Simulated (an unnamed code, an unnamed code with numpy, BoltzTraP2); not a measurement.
# LuP (invented, zincblende type): deformation potentials from strained cells, part 2 of 2

What does a small strain do to the gap and valleys of LuP (invented, zincblende type)? The cell was relaxed beforehand at this level; its volume lies 32.2 % under that of the starting entry.

unnamed code; DFT LDA, scalar-relativistic, plane waves, PAW.

So far. Step 6 (Strained cell: along z, +0.5 %): At this level the gap is 1.43 eV on the k-mesh of the self-consistent run, which can miss the band edges. Step 7 (Strained cell: along z, -0.5 %): The run ends at a pressure of 0.33 GPa.

## 8. Strained cell: shear along [111], +0.5 %

A shear along [111] gives the trigonal potential and C44. The ions follow it, since the sublattices can shift against each other.

The cell differs from the one that the last finished run ended in (a 4.251 → 4.283 Å, b 4.251 → 4.283 Å, c 4.261 → 4.283 Å, α 59.9 → 59.3°, β 59.9 → 59.3°, γ 60.2 → 59.3°).

File input.yaml:

```yaml
crystal:
  lattice:
    - [0.0301331635, 3.0283829292, 3.0283829292]
    - [3.0283829292, 0.0301331635, 3.0283829292]
    - [3.0283829292, 3.0283829292, 0.0301331635]
  atoms:
    - { symbol: Lu, position: [0.0, 0.0, 0.0] }
    - { symbol: P, position: [0.75, 0.75, 0.75] }
kpoints:
  mp_grid: { grid: [6, 6, 6] }
hamiltonian:
  xc: lda
scf:
  occupations: { method: gaussian, width: 0.01 }
  n_extra_bands: 7
output:
  forces: true
  stress: true
  eigenvalues: true
  eigenstates:
    kpoints:
      - [0.0, 0.5, 0.5]
      - [0.5, 0.0, 0.5]
      - [0.5, 0.5, 0.0]
      - [0.0, 0.5, 0.5]
      - [0.5, 0.0, 0.5]
      - [0.5, 0.5, 0.0]
  write_potential: true
  volumetric_format: npy
relax:
  adjacent_minimum: "off"
  f_tol: 0.002
  max_steps: 30
```

Run with:

```sh
dft run input.yaml --threads 2 --pin off --max-ram 5120MiB --backend cpu --events-out ev --progress --plain --runs-dir out
```

Numbers of over 12 decimals in the logs are rounded to 6 here.

The log of the run:

```text
[...]
k-point 31: bands = [... 11 lower, 3.8519, 5.2367, 7.0803, 7.0803, 11.1377, 11.7295, 11.7295, 13.1898, ... 3 higher]
--- Relaxed structure (4 steps of the walk, 4 accepted, 0 SCFs on fresh bases) ---
  F+E_penalty+E_count = -15220.85757750 eV   max|allowed force component| = 5.151e-4 eV/Å
  atoms:
    - { symbol: Lu, position: [-0.00105391, -0.00105391, -0.00105391] }
    - { symbol: P, position: [0.751054, 0.751054, 0.751054] }
[key lines of the parts left out:]
SCF converged after 3 iterations
Free energy (F): -15220.857578 eV
Fermi energy:    8.312042 eV
P = ⅓ Tr σ = -0.0143 GPa (-0.143 kbar)
```

Run time: 11 s. Hardware: 2 threads of Arm Neoverse V1, shared host; peak memory 0.39 GiB.

From the run's Fermi level; bands 1 to 15 are filled. Levels at the listed points:

```csv
k1,k2,k3,band 13 (eV),band 14 (eV),band 15 (eV),band 16 (eV),band 17 (eV),band 18 (eV)
0,0.5,0.5,-3.332,-0.772,-0.7095,0.7095,2.459,4.351
0.5,0,0.5,-3.332,-0.772,-0.7095,0.7095,2.459,4.351
0.5,0.5,0,-3.332,-0.772,-0.7095,0.7095,2.459,4.351
0,0.5,0.5,-3.332,-0.772,-0.7095,0.7095,2.459,4.351
0.5,0,0.5,-3.332,-0.772,-0.7095,0.7095,2.459,4.351
0.5,0.5,0,-3.332,-0.772,-0.7095,0.7095,2.459,4.351
```

The relaxation ends 1.0 meV an atom lower, with a largest force component of 5.2e-4 eV/Å.

## 9. Strained cell: shear along [111], -0.5 %

The same strain reversed: the difference of the two runs gives the linear term.

The cell differs from the one that the last finished run ended in (a 4.283 → 4.240 Å, b 4.283 → 4.240 Å, c 4.283 → 4.240 Å, α 59.3 → 60.7°, β 59.3 → 60.7°, γ 59.3 → 60.7°).

input.yaml, as its differences from that of step 8:

```diff
@@ -2,5 +2,5 @@
   lattice:
-    - [0.0301331635, 3.0283829292, 3.0283829292]
-    - [3.0283829292, 0.0301331635, 3.0283829292]
-    - [3.0283829292, 3.0283829292, 0.0301331635]
+    - [-0.0301331635, 2.9982497658, 2.9982497658]
+    - [2.9982497658, -0.0301331635, 2.9982497658]
+    - [2.9982497658, 2.9982497658, -0.0301331635]
   atoms:
```

The log of the run:

```text
[...]
Crystal: 2 atoms, lattice volume = 54.718 Å³
Basis set: ecut = 420 eV, 1067 PW (Γ)
Bands: 22, of which v1, the nominal top of the filled ones, is band 15 counted from 1 (14 counted from 0)
Symmetry: 6 space group operations
[...]
k-points: 32 of 216 (time reversal used)
[...]
k-point 31: bands = [... 11 lower, 3.8525, 5.3353, 6.9929, 6.9929, 11.1894, 11.7681, 11.7681, 13.0558, ... 3 higher]
--- Relaxed structure (4 steps of the walk, 4 accepted, 0 SCFs on fresh bases) ---
  F+E_penalty+E_count = -15220.85762841 eV   max|allowed force component| = 4.228e-4 eV/Å
  atoms:
    - { symbol: Lu, position: [0.00110015, 0.00110015, 0.00110015] }
    - { symbol: P, position: [0.748900, 0.748900, 0.748900] }
[key lines of the parts left out:]
SCF converged after 3 iterations
Free energy (F): -15220.857628 eV
Fermi energy:    8.311293 eV
P = ⅓ Tr σ = -0.0148 GPa (-0.148 kbar)
```

Run time: 11 s. Hardware: 2 threads; peak memory 0.39 GiB.

From the run's Fermi level; bands 1 to 15 are filled. Levels at the listed points:

```csv
k1,k2,k3,band 13 (eV),band 14 (eV),band 15 (eV),band 16 (eV),band 17 (eV),band 18 (eV)
0,0.5,0.5,-3.331,-0.7698,-0.7103,0.7103,2.46,4.339
0.5,0,0.5,-3.331,-0.7698,-0.7103,0.7103,2.46,4.339
0.5,0.5,0,-3.331,-0.7698,-0.7103,0.7103,2.46,4.339
0,0.5,0.5,-3.331,-0.7698,-0.7103,0.7103,2.46,4.339
0.5,0,0.5,-3.331,-0.7698,-0.7103,0.7103,2.46,4.339
0.5,0.5,0,-3.331,-0.7698,-0.7103,0.7103,2.46,4.339
```

The relaxation ends 1.1 meV an atom lower, with a largest force component of 4.2e-4 eV/Å.

## 10. Deformation potentials

Levels of different cells share no zero. Differences between bands need none; single edges are taken against the potential at the nuclei and a deep semicore band.

This step: DFT LDA, scalar-relativistic, plane waves, PAW (unnamed code with numpy post-processing).

This step gave:

* bulk modulus: 65.9 GPa
* conduction volume potential: 4.254 eV, from the deepest semicore band
* valence volume potential: 2.547 eV, from the deepest semicore band
* C11: 70.4 GPa
* C12: 63.6 GPa
* C44: 12.8 GPa
* Ξu of the X valleys: -3.013 eV, Herring-Vogt Xi_u of that conduction valley
* volume deformation potential of the gap: 1.707 eV, dE_gap/dlnV
* pressure coefficient of the gap: -25.9 meV/GPa

Central differences at +-0.005; hydro per unit volume strain; trig: xy = yz = xz; mean over a degenerate set; potential at the nuclei: smooth potential under a Gaussian of 0.2 Å, mean over atoms; neither reference gives absolute potentials. Deformation, by row:

```csv
strain,band,point,kx (Å⁻¹),ky (Å⁻¹),kz (Å⁻¹),"dE/d(strain), from the electrostatic potential at the nuclei (eV)",the same from the deepest semicore band (eV),lowest branch less the mean (eV),highest branch less the mean (eV)
hydro,conduction,X,-1.043,0,0,3.164,4.254,-,-
hydro,valence,X,-1.043,0,0,1.457,2.547,0,0
zz,conduction,X,-1.043,0,0,4.171,5.264,-,-
zz,conduction,X,0,0,-1.043,1.158,2.251,-,-
zz,valence,X,-1.043,0,0,0.18,1.273,-0.786,0.786
zz,valence,X,0,0,-1.043,4.019,5.112,0,0
trig,conduction,X,-1.043,0,0,-0.015,-0.016,-,-
trig,valence,X,-1.043,0,0,0.004,0.003,-6.099,6.099
```

One per cent more volume, by uniform scaling, moves the gap of 1.45 eV by +17 meV.

## 11. Outcome

```json
{"bulk modulus": "65.9 GPa", "conduction volume potential": "4.254 eV, from the deepest semicore band", "valence volume potential": "2.547 eV, from the deepest semicore band", "C11": "70.4 GPa", "C12": "63.6 GPa", "C44": "12.8 GPa", "Ξu of the X valleys": "-3.013 eV, Herring-Vogt Xi_u of that conduction valley", "volume deformation potential of the gap": "1.707 eV, dE_gap/dlnV", "pressure coefficient of the gap": "-25.9 meV/GPa"}
```

In words: The gap changes by 1.71 eV per unit of uniform volume strain, and by -26 meV per GPa of hydrostatic pressure. Uniform shrinking of the cell narrows the gap. A stretch along a cube axis splits the equivalent conduction valleys, which repopulates them and changes the conductivity mass. Differences between bands need no reference. Shifts of a single edge depend on the reference, and neither one used here is absolute. Spin–orbit coupling is left out, which can shift and split bands of the heavier elements. The structure was built on a prototype and is not known to exist; its stability against other structures was not tested.

[Launcher and loader lines and one remark on files are left out of these logs.]

[Logs are printed without paths, hosts, clocks, repeated set-up lines and the standing remarks that a program may print on its own settings, such as how far it seeks lower states.]

[Hosts, paths, dates, database ids (printed as entryN), source tags and the programs' standing remarks are cut or masked in the printed files.]
